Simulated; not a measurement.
# The stack of 2H-NbSeTe under 1T-ZrS2, shifted by a third of the diagonal under a gate, part 2 of 3

Wanted: Fermi level and gate voltage of the stack of 2H-NbSeTe under 1T-ZrS2, shifted by a third of the diagonal as it is charged.

Plane-wave DFT, LDA, built-in PAW.

So far. Step 2 (Relaxation): The lattice constant a goes from 3.683 to 3.551 Å.

### Step 3. Gated layer, added electrons 0, start network

The slab is cut off from its images along the normal. A charged sheet stands for each gate, the layer takes the opposite charge, and a barrier ahead of the sheet keeps electrons from leaking to it. The uncharged case sets the zero; a dense mesh is needed because few carriers fill a small part of the zone.

The cell differs from the one that the last finished run ended in (c 50.591 → 49.044 Å).

input.yaml

```yaml
crystal:
  lattice:
    - [3.5510965581, 0.0, 0.0]
    - [-1.775548279, 3.0753398306, 0.0]
    - [0.0, 0.0, 49.0438495449]
  atoms:
    - { symbol: Te, position: [0.3333333333, 0.6666666667, 0.4057593395] }
    - { symbol: Nb, position: [0.0, 0.0, 0.4443520167] }
    - { symbol: Se, position: [0.3333333333, 0.6666666667, 0.4758152743] }
    - { symbol: S, position: [0.0, 0.0, 0.5342810616] }
    - { symbol: Zr, position: [0.3333333333, 0.6666666667, 0.5643479155] }
    - { symbol: S, position: [0.6666666667, 0.3333333333, 0.5942406605] }
  periodic: [true, true, false]
  symmetry: { detect: true }
kpoints:
  mp_grid: { grid: [36, 36, 1] }
  band_path:
    path: [[0, 0, 0], [0.5, 0, 0], [0.33333333, 0.33333333, 0], [0, 0, 0]]
    npoints: 16
hamiltonian:
  xc: lda
scf:
  occupations: { method: fermi_dirac, width: 0.05 }
  convergence: { dr2_threshold: 1.0e-10 }
output:
  forces: true
  eigenvalues: true
  dos: { projected: true, e_range: [-3, 3], de: 0.01 }
  write_potential: true
  write_density: true
  volumetric_format: npy
  elf: true
external_charges:
  - { charge: 0, barrier: 10, axis: 3, height: 32.144, sigma: 0.25 }
```

Launch:

```console
$ dft run input.yaml --threads 4 --pin off --max-ram 12288MiB --backend cpu --events-out ev --progress --plain --runs-dir out
```

Numbers of over 12 decimals in the logs are rounded to 6 here.

The program printed:

```text
[...]
Crystal: 6 atoms, lattice volume = 535.599 Å³
Basis set: ecut = 420 eV, 10369 PW (Γ)
Bands: 42, of which v1, the nominal top of the filled ones, is band 35 counted from 1 (34 counted from 0)
Symmetry: 6 space group operations
[...]
k-points: 127 of 1296 (time reversal used)
[...]
SCF iter   1: F=—  HF=-22476.167935 eV  |F-HF|=—  |Δ(HF+E_count)|=         —  Δρ=3.84e-3  dr2=6.55e-1  ethr=1.77e-3  ⟨swp⟩=16.1  Hψ=37016  notcnv=0  defer=5
[...]
SCF iter  16: F=-22476.115620 eV  HF=-22476.115620 eV  |F-HF|=8.37e-11  |Δ(HF+E_count)|=  6.55e-11  Δρ=4.74e-8  dr2=1.05e-11  ethr=1.00e-12  ⟨swp⟩=8.5  Hψ=30906  notcnv=0
SCF 1 converged in 16 iterations: F = -22476.115620 eV  dr2 = 1.05e-11
[...]
NSCF: frozen V_eff on 49 k-points
[...]
SCF converged after 16 iterations
Free energy (F): -22476.115620 eV
[...]
Internal energy: -22476.087373 eV  (E = F + TS)
E sigma→0 (E₀):  -22476.101496 eV
Entropy (-TS):   -0.028247 eV (-4.708 meV/atom)
Fermi energy:    -5.597295 eV
[...]
--- Forces (eV/Å), atoms and charges each counted from 1 ---
  atom   1  Te    -0.00000000    -0.00000000     0.00097438
  atom   2  Nb    -0.00000000     0.00000000    -0.00170437
  atom   3  Se    -0.00000000     0.00000000    -0.00089589
  atom   4  S      0.00000000     0.00000000     0.00026595
  atom   5  Zr    -0.00000000    -0.00000000    -0.00013708
  atom   6  S     -0.00000000    -0.00000000    -0.01573557
  external charge   1     0.00000000     0.00000000     0.01773442
  max |Σ_I F_I| component, the external charges' with the atoms': 5.02e-4 eV/Å
--- Band table (eV; the first three rows and the last of 127) ---
  k-point 0: bands = [... 31 lower, -6.1450, -6.0711, -6.0711, -4.7455, -4.5451, -4.5451, -3.6749, -2.6414, ... 3 higher]
  k-point 1: bands = [... 31 lower, -6.1718, -6.0938, -6.0888, -4.7581, -4.5251, -4.5076, -3.6668, -2.6571, ... 3 higher]
  k-point 2: bands = [... 31 lower, -6.2510, -6.1358, -6.1318, -4.7950, -4.4876, -4.4049, -3.6410, -2.6996, ... 3 higher]
  k-point 126: bands = [... 31 lower, -7.8959, -7.8083, -6.9657, -5.2201, -3.9383, -3.6273, -3.1077, -3.0244, ... 3 higher]
```

Elapsed: 83 s, on 4 threads of Intel Xeon 6975P-C (Granite Rapids), shared host; peak memory 2.3 GiB.

Numbers from this step:

```yaml
energy_at_zero_smearing: -22476.1015 eV
potential_beyond_the_upper_barrier_and_gate_less_the_barrier_from_the_fermi_level: 5.837 eV
```

Running mean over a fixed 2.6 Å (it still follows the layers) of the planar mean; beyond a gate it holds the 10 eV model barrier. Table of electron's electrostatic potential energy less the Fermi level by z:

z (Å), electron's electrostatic potential energy less the Fermi level (eV) and a bar from the least value:
```
        4        5.4 #################
        5        5.4 #################
        6        5.4 #################
        7        5.4 #################
        8        5.4 #################
        9        5.4 #################
       10        5.4 #################
       11        5.4 #################
       12        5.4 #################
       13        5.4 #################
       14        5.4 #################
       15        5.4 #################
       16        5.4 #################
       17        5.3 #################
       18        3.8 ################
       19        1.4 #############
       20       -2.1 ########
       21       -6.8 ###
       22       -8.3 #
       23       -5.7 ####
       24        0.0 ###########
       25        0.7 ############
       26       -2.7 ########
       27       -8.7 
       28       -9.1 
       29       -5.1 #####
       30        0.8 ############
       31        5.7 ##################
       32       10.3 #######################
       33       14.1 ############################
       34       15.8 ##############################
       35       15.8 ##############################
       36       15.8 ##############################
       37       15.8 ##############################
       38       15.8 ##############################
       39       15.8 ##############################
       40       15.8 ##############################
       41       15.8 ##############################
       42       15.8 ##############################
       43       15.8 ##############################
       44       15.8 ##############################
       45       15.8 ##############################
```

The density of states has structure finer than the step of the table below, so its rows give means over 0.1 eV, whole bins alone (the curve runs from -3 to 1.99 eV). Peaks (eV: height): -2.82: 13.5, -2.50: 7.37, -2.29: 14.1, -2.11: 9.09, -1.92: 17.0, -1.27: 12.1, -1.08: 9.43.

The density of states by energy, zero at the Fermi level; means over each step:

energy (eV), density of states (states/eV a cell) and a bar:
```
     -2.9        6.5 #######################
     -2.8        6.9 ########################
     -2.7        4.2 ##############
     -2.6        5.0 #################
     -2.5        5.9 #####################
     -2.4        5.2 ##################
     -2.3        6.9 ########################
     -2.2        4.8 #################
     -2.1        6.4 #######################
     -2.0        4.2 ##############
     -1.9        7.6 ###########################
     -1.8        4.3 ###############
     -1.7        3.4 ###########
     -1.6        3.7 ############
     -1.5        3.8 #############
     -1.4        2.7 #########
     -1.3        8.4 ##############################
     -1.2        7.9 ############################
     -1.1        7.6 ###########################
     -1.0        4.3 ##############
     -0.9        3.1 ##########
     -0.8        4.1 ##############
     -0.7        3.4 ###########
     -0.6        3.1 ##########
     -0.5        1.0 ##
     -0.4        0.5 
     -0.3        1.6 ####
     -0.2        2.0 ######
     -0.1        4.2 ##############
      0.0        3.8 #############
      0.1        2.5 ########
      0.2        1.8 #####
      0.3        1.6 ####
      0.4        1.6 ####
      0.5        1.6 ####
      0.6        1.6 ####
      0.7        1.7 #####
      0.8        1.8 #####
      0.9        1.5 ####
      1.0        1.6 ####
      1.1        2.5 ########
      1.2        2.3 #######
      1.3        2.3 #######
      1.4        1.6 ####
      1.5        1.3 ###
      1.6        1.5 ####
      1.7        2.2 #######
      1.8        1.8 #####
      1.9        2.9 #########
```

Projected DOS per atom over height of the atomic layer and energy from the Fermi level. Layers: Te Nb Se S Zr S from below.

Ten even steps from '_' (0.00 states/eV) to '@' (2.27 states/eV), each cell a mean:
```
..==____==__
__..____==__
________++__
________##..
________++__
__..____--__
__..____--__
__==____..__
..@@..______
..%%::______
__::________
++==..______
**++..______
%%======__==
@@==++==__--
..____++..++
::....++..++
::--::**..**
--**##==..--
::**##::..--
::::::--::**
======**==++
```
Columns: height of the atomic layer (Å) from 19.9 to 29.1 (not evenly spaced); rows upwards: energy from the Fermi level (eV) from -2.98 to 1.97.

Electronic bands along the path, in eV, zero at the Fermi level:

| point | band 31 | band 32 | band 33 | band 34 | band 35 | band 36 | band 37 | band 38 |
| --- | --- | --- | --- | --- | --- | --- | --- | --- |
| Γ | -0.55 | -0.55 | -0.47 | -0.47 | 0.85 | 1.05 | 1.05 | 1.92 |
| halfway | -1.45 | -1.23 | -1.03 | -0.79 | -0.11 | 0.75 | 2.11 | 2.33 |
| M | -1.92 | -1.48 | -1.32 | -0.46 | -0.32 | 0.31 | 2.26 | 2.52 |
| halfway | -2.39 | -2.01 | -1.89 | -1.28 | 0.14 | 1.11 | 2.08 | 2.79 |
| K | -2.58 | -2.30 | -2.21 | -1.37 | 0.38 | 1.66 | 1.97 | 2.49 |
| halfway | -2.17 | -1.41 | -1.18 | -0.83 | -0.03 | 1.39 | 1.63 | 1.96 |
| Γ | -0.55 | -0.55 | -0.47 | -0.47 | 0.85 | 1.05 | 1.05 | 1.92 |

ELF in the ca plane at fractional y = 0.667, with atoms of Te and Se and Zr within 0.2 Å of it. It is the smooth field of the valence electrons, not physical close to the nuclei.

Ten even steps from '0' (0.00) to '9' (0.84), each cell a mean:
```
00000000000000001234442122123431004799862136
00000000000000000112332122112210004899973247
00000000000000124566664211246664102688741125
00000000000002478865567422478998511355324542
00000000000025799752146523687689830111169896
00000000000136899720025523673269950000286278
00000000000125899730025533685479940010288587
00000000000013689864456522688899720133248873
00000000000001257776676311368886301577522223
```
Columns run along c (16.0 Å, from fractional 0.26 to 0.59 of the cell), rows up along a (3.6 Å). Atoms in or near the plane, at fractional coordinates: Te at (0.41, 0.33), Se at (0.48, 0.33), Zr at (0.56, 0.33).

Valence density in the ca plane at fractional y = 0.667, with atoms of Te and Se and Zr within 0.2 Å of it. It is the smooth field of the valence electrons, not physical close to the nuclei.

Ten steps, logarithmic in the rise over the least value, from '0' (0 e/Å³) to '9' (33 e/Å³), each cell a mean:
```
00011111111000000001111001111100000000000000
00000011111000000011111001111100000000000000
01111111111110000001111111111100000000000000
12222111111222100000111222111000000000000000
24664211112565210000013554210000000000000000
36885211114897310000014555310000000000000000
25775211113786310000014555310000000000000000
13442111112343100000012343210000000000000000
01111111111111000001111111111000000000000000
```
Columns run along c (16.0 Å, from fractional 0.39 to 0.71 of the cell), rows up along a (3.6 Å). Atoms in or near the plane, at fractional coordinates: Te at (0.41, 0.33), Se at (0.48, 0.33), Zr at (0.56, 0.33).

Electrostatic potential energy in the ca plane at fractional y = 0.667, with atoms of Te and Se and Zr within 0.2 Å of it. With pseudopotentials it is smooth inside the atoms' cores, unlike the true potential.

Values in eV, 5 rows by 16 columns, each cell a mean:
```
  0   0   0   0   0  -1  -2  -4 -10 -13  -4  -1  -2  -7  -5  -5
  0   0   0   0   0  -1  -6 -11  -8 -10  -8  -3  -1  -5 -10 -11
  0   0   0   0   0  -2 -14 -11 -10  -9 -21 -15  -1  -5 -32 -36
  0   0   0   0   0  -2 -13  -4 -12 -10 -18 -17  -1  -5 -37 -41
  0   0   0   0   0  -1 -11 -17  -8  -8 -16  -8  -1  -4 -18 -20
```
Columns run along c (16.0 Å, from fractional 0.26 to 0.59 of the cell; values clipped at the 3rd and 97th percentile), rows up along a (3.6 Å). Atoms in or near the plane, at fractional coordinates: Te at (0.41, 0.33), Se at (0.48, 0.33), Zr at (0.56, 0.33).

There is no gap.

### Step 4. Gated layer, added electrons 0.5×10¹³ per cm², start atoms

input.yaml, the sections that differ from step 3:

```yaml
total_charge: -0.00546
kpoints:
  mp_grid: { grid: [36, 36, 1] }
output:
  forces: true
  eigenvalues: true
  write_potential: true
  write_density: true
  volumetric_format: npy
external_charges:
  - { charge: 0, barrier: 10, axis: 3, height: 32.144, sigma: 0.25 }
  - { charge: 0.00546, axis: 3, height: 33.644, sigma: 0.42 }
# crystal, hamiltonian, scf: as in step 3
```

The program printed:

```text
[...]
Crystal: 6 atoms, lattice volume = 535.599 Å³
Basis set: ecut = 420 eV, 10369 PW (Γ)
Bands: 42, of which v1, the nominal top of the filled ones, is band 35 counted from 1 (34 counted from 0)
Symmetry: 6 space group operations
[...]
k-points: 127 of 1296 (time reversal used)
[...]
SCF iter   1: F=—  HF=-22478.323827 eV  |F-HF|=—  |Δ(HF+E_count)|=         —  Δρ=2.95e-2  dr2=2.57e1  ethr=3.10e-3  ⟨swp⟩=17.4  Hψ=38122  notcnv=0  defer=56
[...]
SCF iter  17: F=-22476.146583 eV  HF=-22476.146583 eV  |F-HF|=5.82e-11  |Δ(HF+E_count)|=  5.38e-10  Δρ=9.68e-8  dr2=5.32e-11  ethr=1.00e-12  ⟨swp⟩=26.2  Hψ=44692  notcnv=0
SCF 1 converged in 17 iterations: F = -22476.146583 eV  dr2 = 5.32e-11
[...]
SCF converged after 17 iterations
Free energy (F): -22476.146583 eV
[...]
Internal energy: -22476.118438 eV  (E = F + TS)
E sigma→0 (E₀):  -22476.132510 eV
Entropy (-TS):   -0.028145 eV (-4.691 meV/atom)
Fermi energy:    -5.420112 eV
[...]
--- Forces (eV/Å), atoms and charges each counted from 1 ---
  atom   1  Te    -0.00000000    -0.00000000     0.00330186
  atom   2  Nb    -0.00000000    -0.00000000    -0.00227053
  atom   3  Se    -0.00000000     0.00000000    -0.00050006
  atom   4  S      0.00000000     0.00000000     0.00908351
  atom   5  Zr    -0.00000000    -0.00000000    -0.02796227
  atom   6  S     -0.00000000    -0.00000000     0.00067744
  external charge   1     0.00000000     0.00000000     0.01841436
  external charge   2     0.00000000     0.00000000    -0.00024681
  max |Σ_I F_I| component, the external charges' with the atoms': 4.98e-4 eV/Å
--- Band table (eV; the first three rows and the last of 127) ---
  k-point 0: bands = [... 31 lower, -5.9924, -5.9012, -5.9012, -4.5744, -4.3981, -4.3981, -3.5289, -2.4652, ... 3 higher]
  k-point 1: bands = [... 31 lower, -6.0214, -5.9195, -5.9167, -4.5872, -4.3780, -4.3606, -3.5208, -2.4810, ... 3 higher]
  k-point 2: bands = [... 31 lower, -6.1034, -5.9594, -5.9567, -4.6239, -4.3403, -4.2580, -3.4950, -2.5238, ... 3 higher]
  k-point 126: bands = [... 31 lower, -7.7434, -7.6445, -6.7925, -5.0428, -3.7614, -3.4803, -2.9567, -2.8781, ... 3 higher]
```

Elapsed: 73 s, on 4 threads; peak memory 2.3 GiB.

This step gave:

```yaml
energy_at_zero_smearing: -22476.1325 eV
potential_beyond_the_upper_barrier_and_gate_less_the_barrier_from_the_fermi_level: 5.483 eV
```

Against the uncharged case this takes +0.35 V.

### Step 5. Gated layer, added electrons -0.5×10¹³ per cm², start atoms

input.yaml, as its differences from that of step 4:

```diff
@@ -14,3 +14,3 @@
   symmetry: { detect: true }
-total_charge: -0.00546
+total_charge: 0.00546
 kpoints:
@@ -30,2 +30,2 @@
   - { charge: 0, barrier: 10, axis: 3, height: 32.144, sigma: 0.25 }
-  - { charge: 0.00546, axis: 3, height: 33.644, sigma: 0.42 }
+  - { charge: -0.00546, axis: 3, height: 33.644, sigma: 0.42 }
```

The program printed:

```text
[...]
Crystal: 6 atoms, lattice volume = 535.599 Å³
Basis set: ecut = 420 eV, 10369 PW (Γ)
Bands: 42, of which v1, the nominal top of the filled ones, is band 34 counted from 1 (33 counted from 0)
Symmetry: 6 space group operations
[...]
k-points: 127 of 1296 (time reversal used)
[...]
--- Band table (eV; the first three rows and the last of 127) ---
  k-point 0: bands = [... 30 lower, -6.3038, -6.3038, -6.2355, -6.2355, -4.9175, -4.6913, -4.6913, -3.8204, ... 4 higher]
  k-point 1: bands = [... 30 lower, -6.3567, -6.3265, -6.2673, -6.2574, -4.9301, -4.6716, -4.6538, -3.8123, ... 4 higher]
  k-point 2: bands = [... 30 lower, -6.5412, -6.3995, -6.3133, -6.3066, -4.9672, -4.6342, -4.5510, -3.7865, ... 4 higher]
  k-point 126: bands = [... 30 lower, -8.3098, -8.0480, -7.9722, -7.1397, -5.3988, -4.1165, -3.7736, -3.2590, ... 4 higher]
[key lines of the parts left out:]
SCF converged after 17 iterations
Free energy (F): -22476.082833 eV
Fermi energy:    -5.775728 eV
```

Run time: 72 s. Hardware: 4 threads; peak memory 2.3 GiB.

Against the uncharged case this takes -0.36 V.

### Step 6. Gated layer, added electrons 2×10¹³ per cm², start atoms

input.yaml, as its differences from that of step 5:

```diff
@@ -14,3 +14,3 @@
   symmetry: { detect: true }
-total_charge: 0.00546
+total_charge: -0.021842
 kpoints:
@@ -30,2 +30,2 @@
   - { charge: 0, barrier: 10, axis: 3, height: 32.144, sigma: 0.25 }
-  - { charge: -0.00546, axis: 3, height: 33.644, sigma: 0.42 }
+  - { charge: 0.021842, axis: 3, height: 33.644, sigma: 0.42 }
```

The program printed:

```text
[...]
Crystal: 6 atoms, lattice volume = 535.599 Å³
Basis set: ecut = 420 eV, 10369 PW (Γ)
Bands: 42, of which v1, the nominal top of the filled ones, is band 35 counted from 1 (34 counted from 0)
Symmetry: 6 space group operations
[...]
k-points: 127 of 1296 (time reversal used)
[...]
--- Band table (eV; the first three rows and the last of 127) ---
  k-point 0: bands = [... 31 lower, -5.5449, -5.3853, -5.3853, -4.0677, -3.9527, -3.9527, -3.0871, -1.9444, ... 3 higher]
  k-point 1: bands = [... 31 lower, -5.5759, -5.3996, -5.3987, -4.0810, -3.9318, -3.9154, -3.0792, -1.9605, ... 3 higher]
  k-point 2: bands = [... 31 lower, -5.6604, -5.4373, -5.4359, -4.1173, -3.8937, -3.8130, -3.0537, -2.0039, ... 3 higher]
  k-point 126: bands = [... 31 lower, -7.2836, -7.1539, -6.2789, -4.5189, -3.2385, -3.0351, -2.5042, -2.4354, ... 3 higher]
[key lines of the parts left out:]
SCF converged after 17 iterations
Free energy (F): -22476.228683 eV
Fermi energy:    -4.896196 eV
```

The job ended after 71 s (4 threads; peak memory 2.3 GiB).

Against the uncharged case this takes +1.40 V.

### Step 7. Gated layer, added electrons -2×10¹³ per cm², start atoms

input.yaml, as its differences from that of step 6:

```diff
@@ -14,3 +14,3 @@
   symmetry: { detect: true }
-total_charge: -0.021842
+total_charge: 0.021842
 kpoints:
@@ -30,2 +30,2 @@
   - { charge: 0, barrier: 10, axis: 3, height: 32.144, sigma: 0.25 }
-  - { charge: 0.021842, axis: 3, height: 33.644, sigma: 0.42 }
+  - { charge: -0.021842, axis: 3, height: 33.644, sigma: 0.42 }
```

The program printed:

```text
[...]
Crystal: 6 atoms, lattice volume = 535.599 Å³
Basis set: ecut = 420 eV, 10369 PW (Γ)
Bands: 42, of which v1, the nominal top of the filled ones, is band 34 counted from 1 (33 counted from 0)
Symmetry: 6 space group operations
[...]
k-points: 127 of 1296 (time reversal used)
[...]
--- Band table (eV; the first three rows and the last of 127) ---
  k-point 0: bands = [... 30 lower, -6.8242, -6.8242, -6.6888, -6.6888, -5.4399, -5.1260, -5.1260, -4.2533, ... 4 higher]
  k-point 1: bands = [... 30 lower, -6.8444, -6.8382, -6.7536, -6.7196, -5.4523, -5.1067, -5.0885, -4.2453, ... 4 higher]
  k-point 2: bands = [... 30 lower, -6.9794, -6.8803, -6.8494, -6.7999, -5.4900, -5.0697, -4.9855, -4.2199, ... 4 higher]
  k-point 126: bands = [... 30 lower, -8.7139, -8.5025, -8.4634, -7.6663, -5.9421, -4.6586, -4.2085, -3.7171, ... 4 higher]
[key lines of the parts left out:]
SCF converged after 18 iterations
Free energy (F): -22475.973389 eV
Fermi energy:    -6.318173 eV
```

The job ended after 78 s (4 threads; peak memory 2.3 GiB).

Against the uncharged case this takes -1.44 V.

(Part 2 of 3 ends here.)

[Logs are printed without paths, hosts, clocks, repeated set-up lines and the standing remarks that a program may print on its own settings, such as how far it seeks lower states.]

[Hosts, paths, dates, database ids (printed as entryN), source tags and the programs' standing remarks are cut or masked in the printed files.]

[Maps of the electrostatic potential energy from the program leave out the sawtooth potential of an applied field or a dipole correction, so their vacuum need not be flat; planar profiles and work functions include it.]
